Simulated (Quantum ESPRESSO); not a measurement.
# Core-hole calculation of the Ti K edge in TiO2 (Rutile, P4_2/mnm)

What does one-electron theory with a core hole give for the Ti K edge of TiO2 (Rutile, P4_2/mnm)?

Method: X-ray absorption near-edge structure, plane-wave PAW PBE, one-electron final states by a Lanczos continued fraction, in Quantum ESPRESSO 7.5.

**1. The structure**

Symmetry: P4_2/mnm, No. 136, tetragonal system. Conventional cell: a = 4.592 Å, b = 4.592 Å, c = 2.957 Å, α = 90.00°, β = 90.00°, γ = 90.00°. Nearest to Ti lie 6 O at 1.95 to 1.98 Å. O has 3 Ti at 1.95 to 1.98 Å nearest. Farther neighbours and most contacts between anions are not listed.

**2. The field without a hole**

The ground state comes first: it tells whether the system has a gap, which decides how the excited electron is treated.

The PAW data sets are made with ld1.x, with reconstruction data.

Input file scf.in:

```
&control
   calculation='scf', prefix='x', pseudo_dir='../pp', outdir='tmp', tprnfor=.true.
/
&system
   ibrav=0, nat=6, ntyp=3, nbnd=20
   ecutwfc=47, ecutrho=360
   occupations='smearing', smearing='mv', degauss=0.015
/
&electrons
   conv_thr=6.0e-08, electron_maxstep=120
   mixing_beta=0.5
/
ATOMIC_SPECIES
Tia 1.0 Ti.pbe-nx-kjpaw.UPF
Ti 1.0 Ti.pbe-nx-kjpaw.UPF
O 1.0 O.pbe-n-kjpaw.UPF
CELL_PARAMETERS angstrom
  4.59220000 0.00000000 0.00000000
  0.00000000 4.59220000 0.00000000
  0.00000000 0.00000000 2.95740000
ATOMIC_POSITIONS crystal
Tia  0.50000000 0.50000000 0.50000000
Ti   0.00000000 0.00000000 0.00000000
O    0.80496000 0.19504000 0.50000000
O    0.69504000 0.69504000 0.00000000
O    0.19504000 0.80496000 0.50000000
O    0.30496000 0.30496000 0.00000000
K_POINTS automatic
6 6 9 0 0 0
```

Command:

```bash
$ OMP_NUM_THREADS=1 mpirun --oversubscribe --bind-to none -np 8 pw.x -nk 8 -in scf.in > scf.out
```

Output:

```text
     [... banner and references ...]
using ibrav=0 with symmetry is DISCOURAGED, use correct ibrav instead

     G-vector sticks info
     --------------------

     Using Slab Decomposition

     bravais-lattice index     =            0
     lattice parameter (alat)  =       8.6780  a.u.
     unit-cell volume          =     420.8703 (a.u.)^3
     number of atoms/cell      =            6
     number of atomic types    =            3
     number of electrons       =        32.00
     number of Kohn-Sham states=           20
     kinetic-energy cutoff     =      47.0000  Ry
     charge density cutoff     =     360.0000  Ry
     scf convergence threshold =      6.0E-08
     mixing beta               =       0.5000
     number of iterations used =            8  plain     mixing
     Exchange-correlation= SLA  PW   PBX  PBC
                           (   1   4   3   4   0   0   0)

     celldm(1)=   8.678000  celldm(2)=   0.000000  celldm(3)=   0.000000
     celldm(4)=   0.000000  celldm(5)=   0.000000  celldm(6)=   0.000000

     crystal axes: (cart. coord. in units of alat)
               a(1) = (   1.000000   0.000000   0.000000 )
               a(2) = (   0.000000   1.000000   0.000000 )
               a(3) = (   0.000000   0.000000   0.644005 )

     reciprocal axes: (cart. coord. in units 2 pi/alat)
               b(1) = (  1.000000  0.000000  0.000000 )
               b(2) = (  0.000000  1.000000  0.000000 )
               b(3) = (  0.000000  0.000000  1.552783 )

     PseudoPot. #1 for Ti:     Pseudo is Projector augmented-wave + core cor, Zval =  4.0

     PseudoPot. #2 for Ti:     Pseudo is Projector augmented-wave + core cor, Zval =  4.0

     ../pp/O.pbe-n-kjpaw.UPF
     Pseudo is Projector augmented-wave + core cor, Zval =  6.0
     Shape of augmentation charge: PSQ
     Using radial grid of 1095 points,  4 beta functions with:
                l(1) =   0
                l(2) =   0
                l(3) =   1
                l(4) =   1
     Q(r) pseudized with 0 coefficients

     atomic species   valence    mass     pseudopotential
     Tia               4.00     1.00000     Ti( 1.00)
     Ti                4.00     1.00000     Ti( 1.00)
     O                 6.00     1.00000     O ( 1.00)

      8 Sym. Ops., with inversion, found

   Cartesian axes

     site n.     atom                  positions (alat units)
         1        Tia    tau(   1) = (   0.5000000   0.5000000   0.3220025  )
         2        Ti     tau(   2) = (   0.0000000   0.0000000   0.0000000  )
         3        O      tau(   3) = (   0.8049600   0.1950400   0.3220025  )
         4        O      tau(   4) = (   0.6950400   0.6950400   0.0000000  )
         5        O      tau(   5) = (   0.1950400   0.8049600   0.3220025  )
         6        O      tau(   6) = (   0.3049600   0.3049600   0.0000000  )

     number of k points=    65  Marzari-Vanderbilt smearing, width (Ry)=  0.0150
                       cart. coord. in units 2pi/alat
        k(    1) = (   0.0000000   0.0000000   0.0000000), wk =   0.0061728
        k(    2) = (   0.0000000   0.0000000   0.1725314), wk =   0.0123457
        k(    3) = (   0.0000000   0.0000000   0.3450629), wk =   0.0123457
        k(    4) = (   0.0000000   0.0000000   0.5175943), wk =   0.0123457
        k(    5) = (   0.0000000   0.0000000   0.6901257), wk =   0.0123457
[...]
k(   63) = (  -0.3333333   0.3333333  -0.3450629), wk =   0.0246914
        k(   64) = (  -0.3333333   0.3333333  -0.5175943), wk =   0.0246914
        k(   65) = (  -0.3333333   0.3333333  -0.6901257), wk =   0.0246914

     Dense  grid:    48489 G-vectors     FFT dimensions: (  54,  54,  36)

     Smooth grid:    18293 G-vectors     FFT dimensions: (  40,  40,  25)

     Initial potential from superposition of free atoms

     starting charge      31.9970, renormalised to      32.0000
     Starting wfcs are   34 randomized atomic wfcs
[...]
k = 0.0000 0.0000 0.3451 (  2288 PWs)   bands (ev):

   -11.6236 -10.6590 -10.4134 -10.4131   1.0742   1.3137   1.8512   2.0870
[...]
8.3501   8.6389   8.8482   9.1789

          k = 0.0000 0.0000 0.5176 (  2300 PWs)   bands (ev):

[...]
8.4786   8.8504   9.5656   9.5665

          k = 0.0000 0.0000 0.6901 (  2300 PWs)   bands (ev):

[...]
8.8569   9.1313   9.3615   9.7929

[...]
k = 0.0000-0.5000 0.0000 (  2270 PWs)   bands (ev):

[...]
k = 0.0000-0.5000 0.1725 (  2272 PWs)   bands (ev):

[...]
k = 0.0000-0.5000 0.3451 (  2274 PWs)   bands (ev):

[...]
k = 0.0000-0.5000 0.5176 (  2290 PWs)   bands (ev):

[...]
k = 0.0000-0.5000 0.6901 (  2296 PWs)   bands (ev):

[...]
k = 0.3333 0.3333 0.3451 (  2288 PWs)   bands (ev):

[...]
k = 0.3333 0.3333 0.5176 (  2292 PWs)   bands (ev):

[...]
k = 0.3333 0.3333 0.6901 (  2300 PWs)   bands (ev):

[...]
k = 0.3333-0.5000 0.3451 (  2290 PWs)   bands (ev):

[...]
k = 0.3333-0.5000 0.5176 (  2294 PWs)   bands (ev):

[...]
k = 0.3333-0.5000 0.6901 (  2290 PWs)   bands (ev):

[...]
k =-0.5000-0.5000 0.0000 (  2284 PWs)   bands (ev):

[...]
k =-0.5000-0.5000 0.1725 (  2284 PWs)   bands (ev):

[...]
k =-0.5000-0.5000 0.3451 (  2288 PWs)   bands (ev):

[...]
k =-0.5000-0.5000 0.5176 (  2304 PWs)   bands (ev):

[...]
k =-0.5000-0.5000 0.6901 (  2276 PWs)   bands (ev):

[...]
k =-0.1667 0.1667 0.0000 (  2283 PWs)   bands (ev):

[...]
k =-0.1667 0.1667-0.1725 (  2292 PWs)   bands (ev):

[...]
k =-0.1667 0.1667-0.3451 (  2287 PWs)   bands (ev):

[...]
k =-0.1667 0.1667-0.5176 (  2303 PWs)   bands (ev):

[...]
k =-0.1667 0.1667-0.6901 (  2293 PWs)   bands (ev):

[...]
k =-0.1667 0.3333 0.0000 (  2285 PWs)   bands (ev):

[...]
k =-0.1667 0.3333-0.1725 (  2281 PWs)   bands (ev):

[...]
k =-0.3333 0.3333 0.0000 (  2272 PWs)   bands (ev):

[...]
k =-0.3333 0.3333-0.3451 (  2288 PWs)   bands (ev):

[...]
8.6712   8.6804   9.0109   9.2366

          k =-0.3333 0.3333-0.5176 (  2292 PWs)   bands (ev):

[...]
2.5562   3.0468   3.7928   3.8814   4.2636   4.6438   5.0276   5.4808
     8.4170   9.0290   9.1942   9.1975

          k =-0.3333 0.3333-0.6901 (  2300 PWs)   bands (ev):

   -10.9014 -10.7210 -10.6248 -10.4366   1.1918   1.5975   1.8014   1.9505
     2.3932   3.1156   3.5330   3.6131   4.5614   4.8415   5.1205   5.4378
     8.2360   8.8723   9.2612   9.2815

     the Fermi energy is     7.1769 ev

!    total energy              =    -342.55456992 Ry
     total all-electron energy =     -4018.006822 Ry
     estimated scf accuracy    <       0.00000005 Ry
     smearing contrib. (-TS)   =       0.00000000 Ry
     internal energy E=F+TS    =    -342.55456992 Ry

     The total energy is F=E-TS. E is the sum of the following terms:
     one-electron contribution =     -26.33644358 Ry
     hartree contribution      =      36.77057105 Ry
     xc contribution           =     -70.86685302 Ry
     ewald contribution        =    -116.09270527 Ry
     one-center paw contrib.   =    -166.02913910 Ry

     convergence has been achieved in  24 iterations

     Forces acting on atoms (cartesian axes, Ry/au):

     atom    1 type  1   force =     0.00000000    0.00000000    0.00000000
     atom    2 type  2   force =     0.00000000    0.00000000    0.00000000
     atom    3 type  3   force =    -0.00766819    0.00766819   -0.00000000
     atom    4 type  3   force =     0.00766977    0.00766977    0.00000000
     atom    5 type  3   force =     0.00766819   -0.00766819   -0.00000000
     atom    6 type  3   force =    -0.00766977   -0.00766977    0.00000000

     Total force =     0.021691     Total SCF correction =     0.000126

     XML data file, charge density, pseudopotentials, collected wavefunctions

=------------------------------------------------------------------------------=
   JOB DONE.
=------------------------------------------------------------------------------=
```

Elapsed: 21 s, on 8 MPI ranks of Intel Xeon Platinum 8488C (Sapphire Rapids), shared host; peak memory 0.1 GiB.

Absorbing atoms carry a label of their own (element plus a letter or digit), as the spectrum program needs them as separate species.

The mesh shows a gap of 1.80 eV, so the hole is first treated in a charged cell, without the excited electron.

**3. Spectrum without a core hole, Ti atom 1**

Without a hole the spectrum is the empty density of states of the right symmetry on the absorber, weighted by matrix elements. It needs only the small cell and serves as the baseline.

The absorber has 4 O at 1.95 Å and 2 O at 1.98 Å (octahedral, site symmetry mmm).

Input file xspectra.in:

```
&input_xspectra
   calculation='xanes_dipole', edge='K'
   prefix='x', outdir='tmp', xiabs=1, xe0=7.1062
   xonly_plot=.false., x_save_file='xanes.sav'
   xniter=3000, xcheck_conv=20, xerror=0.005
   xcoordcrys=.false., xepsilon(1)=1, xepsilon(2)=0, xepsilon(3)=0
/
&plot
   xnepoint=352, xemin=-10, xemax=45, terminator=.true., cut_occ_states=.true.
   xgamma=0.47
/
&pseudos
   filecore='../Ti.wfc'
/
&cut_occ
   cut_desmooth=0.1, cut_stepl=0.05, cut_stepu=0.05, cut_ierror=1e-5
/
4 4 6 0 0 0
```

Command:

```bash
$ OMP_NUM_THREADS=1 mpirun --oversubscribe --bind-to none -np 8 xspectra.x -nk 8 -in xspectra.in > xspectra.out
```

Output:

```text
     [... banner and references ...]
Reading input_file

     calculation: xanes_dipole

     xepsilon  [cartesian coordinates]:   1.000000   0.000000   0.000000

     xonly_plot: FALSE
        => complete calculation: Lanczos + spectrum plot

     filecore (core-wavefunction file): ../Ti.wfc

     main plot parameters:
        cut_occ_states: TRUE
        gamma_mode:  constant
        -> using xgamma [eV]:  0.47
        xemin [eV]: -10.00
        xemax [eV]:  45.00
        xnepoint:  352
        xe0 [eV]:   7.106200 (energy zero read in input file)

[...]
Results of STEP 1 successfully written in x_save_file
     x_save_file name:
     ->  xanes.sav
     x_save_file version:  2

     ... End STEP 1 ...

     ... Begin STEP 2 ...

     The spectrum is calculated using the following parameters:
        xe0 [eV]:    7.1062
        the occupied states are elimintate from the spectrum
        xemin [eV]: -10.00
        xemax [eV]:  45.00
        xnepoint:  352
        constant broadening parameter [eV]:    0.470
        Core level energy [eV]:  -4966.
         (from electron binding energy of neutral atoms in X-ray data booklet)

     Cross-section successfully written in xanes.dat

     ... End STEP 2 ...

                                END JOB XSpectra
```

The job ended after 16 s (8 MPI ranks; peak memory 0.09 GiB; 2.1 min of CPU time).

The Ti K spectrum, Ti atom 1, no core hole (energy from the lowest empty level; intensity scaled to a mean of 1 over the first 20 eV; the points at xe0, where the cut of filled states can leave a spike, are interpolated; polarised curves are means over the symmetry-equivalent atoms):

```csv
E (eV),isotropic,ε ⊥ c,ε ∥ c
-2.00,0.03,0.03,0.03
-1.25,0.04,0.04,0.04
-0.50,0.06,0.06,0.06
0.25,0.15,0.14,0.15
1.00,0.27,0.22,0.38
1.75,0.18,0.16,0.23
2.50,0.12,0.11,0.15
3.25,0.21,0.17,0.28
4.00,0.28,0.24,0.35
4.75,0.20,0.18,0.23
5.50,0.11,0.11,0.13
6.25,0.10,0.10,0.09
7.00,0.12,0.13,0.10
7.75,0.18,0.20,0.13
8.50,0.28,0.34,0.18
9.25,0.51,0.61,0.30
10.00,0.79,0.99,0.38
10.75,0.84,1.04,0.46
11.50,0.87,1.06,0.49
12.25,0.93,0.97,0.85
13.00,1.03,1.17,0.77
13.75,1.20,1.31,0.97
14.50,1.14,1.15,1.11
15.25,1.49,1.54,1.40
16.00,2.81,3.20,2.03
16.75,2.81,3.22,1.99
17.50,2.84,2.98,2.56
18.25,2.45,2.46,2.42
19.00,2.41,2.20,2.84
19.75,2.80,2.45,3.50
20.50,2.56,2.23,3.21
21.25,3.36,3.02,4.04
22.00,3.65,3.76,3.43
22.75,2.87,2.76,3.10
23.50,2.91,3.08,2.59
24.25,3.17,3.41,2.70
25.00,2.39,2.44,2.31
25.75,1.54,1.42,1.77
26.50,1.36,1.26,1.58
27.25,1.46,1.45,1.47
28.00,1.50,1.42,1.67
28.75,1.23,1.09,1.53
29.50,1.44,1.29,1.73
30.25,1.88,1.87,1.89
31.00,1.90,1.78,2.16
31.75,1.91,1.99,1.76
```

Main maxima below 30 eV (height): 1.2 eV (0.27), 4.0 eV (0.28), 16.4 eV (3.04), 17.6 eV (2.87), 19.8 eV (2.80), 21.7 eV (4.14), 24.5 eV (3.28) and 27.8 eV (1.59). A K edge sees empty p states. The first eV above the zero hold little dipole weight, as the lowest empty bands are of d character; the main edge, of 4p character, rises through 0.6 near 10 eV above the zero.

**4. Another broadening**

The final state's lifetime shortens with energy, so measured features broaden above the edge; the saved Lanczos coefficients are redrawn with a width that grows.

Input file xspectra_plot.in:

```
&input_xspectra
   calculation='xanes_dipole', edge='K'
   prefix='x', outdir='tmp', xiabs=1, xe0=7.1062
   xonly_plot=.true., x_save_file='xanes.sav'
   xniter=3000, xcheck_conv=20, xerror=0.005
   xcoordcrys=.false., xepsilon(1)=1, xepsilon(2)=0, xepsilon(3)=0
/
&plot
   xnepoint=352, xemin=-10, xemax=45, terminator=.true., cut_occ_states=.true.
   gamma_mode='variable', gamma_energy(1)=4, gamma_energy(2)=25, gamma_value(1)=0.47, gamma_value(2)=4
/
&pseudos
   filecore='../Ti.wfc'
/
&cut_occ
   cut_desmooth=0.1, cut_stepl=0.05, cut_stepu=0.05, cut_ierror=1e-5
/
4 4 6 0 0 0
```

Command:

```bash
$ OMP_NUM_THREADS=1 xspectra.x -in xspectra_plot.in > xspectra_plot.out
```

Output:

```text
     [... banner and references ...]
Reading input_file
     -------------------------------------------------------------------------

     calculation: xanes_dipole

     xonly_plot: TRUE
        => only the spectrum plot

     main plot parameters:
        cut_occ_states: TRUE
        gamma_mode:  variable
        -> first, constant up to point ( 4.00, 0.47) [eV]
        -> then, linear up to point (25.00, 4.00) [eV]
        -> finally, constant up to xemax
        xemin [eV]: -10.00
        xemax [eV]:  45.00
        xnepoint:  352
[...]
xemin [eV]: -10.00
        xemax [eV]:  45.00
        xnepoint:  352
        energy-dependent broadening parameter:
         -> first, constant up to point ( 4.00, 0.47) [eV]
         -> then, linear up to point (25.00, 4.00) [eV]
         -> finally, constant up to xemax
        Core level energy [eV]:  -4966.
         (from electron binding energy of neutral atoms in X-ray data booklet)

     Cross-section successfully written in xanes.dat

     -------------------------------------------------------------------------
                                END JOB XSpectra
     -------------------------------------------------------------------------
[key lines of the parts left out:]
Fermi level [eV]:   6.2058
```

Wall time 3.2 s (1 MPI rank); peak memory 0.05 GiB.

With a Lorentzian half width 0.47 eV up to 4 eV, rising linearly to 4 eV at 25 eV (counted from xe0, 0.9 eV below the zero used here), the maxima are 1.2 eV (0.30), 4.0 eV (0.28) and 21.2 eV (2.44).

**5. Reference energy of the supercell**

The photon energy needs a difference of total energies, so the cell and mesh of the coming hole run are first run without a hole.

Input file scf.in:

```
&control
   calculation='scf', prefix='x', pseudo_dir='../pp', outdir='tmp', tprnfor=.true.
/
&system
   ibrav=0, nat=12, ntyp=2, nbnd=36
   ecutwfc=47, ecutrho=360
   occupations='fixed'
/
&electrons
   conv_thr=1.2e-07, electron_maxstep=120
   mixing_beta=0.5
/
ATOMIC_SPECIES
Ti 1.0 Ti.pbe-nx-kjpaw.UPF
O 1.0 O.pbe-n-kjpaw.UPF
CELL_PARAMETERS angstrom
  4.59220000 0.00000000 2.95740000
  0.00000000 4.59220000 2.95740000
  -4.59220000 0.00000000 2.95740000
ATOMIC_POSITIONS crystal
Ti   0.25000000 0.50000000 0.75000000
Ti   0.75000000 0.50000000 0.25000000
Ti   0.00000000 0.00000000 0.00000000
Ti   0.50000000 0.00000000 0.50000000
O    0.55496000 0.19504000 0.75000000
O    0.05496000 0.19504000 0.25000000
O    0.00000000 0.69504000 0.30496000
O    0.50000000 0.69504000 0.80496000
O    0.94504000 0.80496000 0.75000000
O    0.44504000 0.80496000 0.25000000
O    0.00000000 0.30496000 0.69504000
O    0.50000000 0.30496000 0.19504000
K_POINTS automatic
4 4 4 0 0 0
```

Command:

```bash
$ OMP_NUM_THREADS=1 mpirun --oversubscribe --bind-to none -np 8 pw.x -nk 8 -in scf.in > scf.out
```

Output:

```text
     [... banner and references ...]
[banner, memory and clock lines left out]
Found identity + (  0.5000  0.0000  0.5000) symmetry
     This is a supercell, fractional translations are disabled
     using ibrav=0 with symmetry is DISCOURAGED, use correct ibrav instead

     G-vector sticks info

     bravais-lattice index     =            0
     lattice parameter (alat)  =      10.3219  a.u.
     unit-cell volume          =     841.7406 (a.u.)^3
     number of atoms/cell      =           12
[...]
Forces acting on atoms (cartesian axes, Ry/au):

     atom    1 type  1   force =     0.00000000    0.00000000    0.00001663
     atom    2 type  1   force =     0.00000000   -0.00000000   -0.00001663
     atom    3 type  1   force =    -0.00000000    0.00000000   -0.00000000
[...]
atom   11 type  2   force =    -0.00763147   -0.00763147   -0.00000000
     atom   12 type  2   force =    -0.00760205   -0.00760205   -0.00000000

     Total force =     0.030533     Total SCF correction =     0.000208

     XML data file, charge density, pseudopotentials, collected wavefunctions
[key lines of the parts left out:]
!    total energy              =    -685.10899889 Ry
convergence has been achieved in  17 iterations
```

Elapsed: 39 s, on 8 MPI ranks; peak memory 0.15 GiB; 5.2 min of CPU time.

Reference energy: -109335.534 eV with the cores included.

(Continued in part 2 of 4.)

[Banner, clock and machine lines of the logs are left out without a mark of their own.]

[Logs are printed without paths, hosts, clocks, repeated set-up lines and the standing remarks that a program may print on its own settings, such as how far it seeks lower states.]

[Hosts, paths, dates, database ids (printed as entryN), source tags and the programs' standing remarks are cut or masked in the printed files.]

[Lists of maxima count a maximum above −3 eV only where it reaches 4 % of the highest in the window and stands out from its surroundings by 2 % of it (1.5 % where it reaches 55 %); shoulders and weaker maxima are passed over, and of the rest the first, up to two pre-edge ones and the few strongest are named.]
